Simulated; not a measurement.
# Calculated records

## The Ti2COF MXene monolayer under a gate

The cell holds 5 atoms: 1 F, 2 Ti, 1 C and 1 O. Cell: a = 3.007 Å, b = 3.007 Å, c = 39.169 Å, α = 90.0°, β = 90.0°, γ = 120.0°. Vacuum lies along c.

* method: plane-wave DFT, PBE-D3(BJ), built-in PAW (and 1 further level or step)
* program: unnamed code
* settings of one run: cutoff 420 eV, 54×54×1 k-mesh, Fermi-Dirac occupations, smearing width 0.02585 eV, 1 layers, stack Ti2COF MXene monolayer, gates one, above, added electrons 0, PAW set soft 2, distance from the layer to a gate 6 Å
* cost: 12 runs, 22 min in all on 4 threads of Arm Neoverse V1, shared host (the runs of this entry)
* notes: The program’s warnings: xc potential rough in thin density. The first relaxation ran with spin and lost its moment, and the later runs have none; other magnetic states were not tried. The MXene’s terminations sit over the metal atoms of its far layer; the site over carbon or nitrogen, which some compounds prefer, was not run.
* gap with uncharged gates: none
* gate voltage at 6×10¹³ holes per cm²: -5.98 V
* gate voltage at 6×10¹³ electrons per cm²: +5.91 V
* total capacitance near 4×10¹³ holes per cm²: 1.61 µF/cm²

Putting 6×10¹³ holes per cm² on the layer takes -5.98 V on the gate; how far the Fermi level moves against the bands is taken for single layers without spin and with an even electron count alone. Plates 6 Å apart would give 1.48 µF/cm² in vacuum; the computed total runs from 1.6 to 1.63 µF/cm². A value over that of the plates means that the screening charge has its centre outside the outer atoms; a low density of states works the other way.

[Hosts, paths, dates, database ids (printed as entryN), source tags and the programs' standing remarks are cut or masked in the printed files.]

[Maps of the electrostatic potential energy from the program leave out the sawtooth potential of an applied field or a dipole correction, so their vacuum need not be flat; planar profiles and work functions include it.]
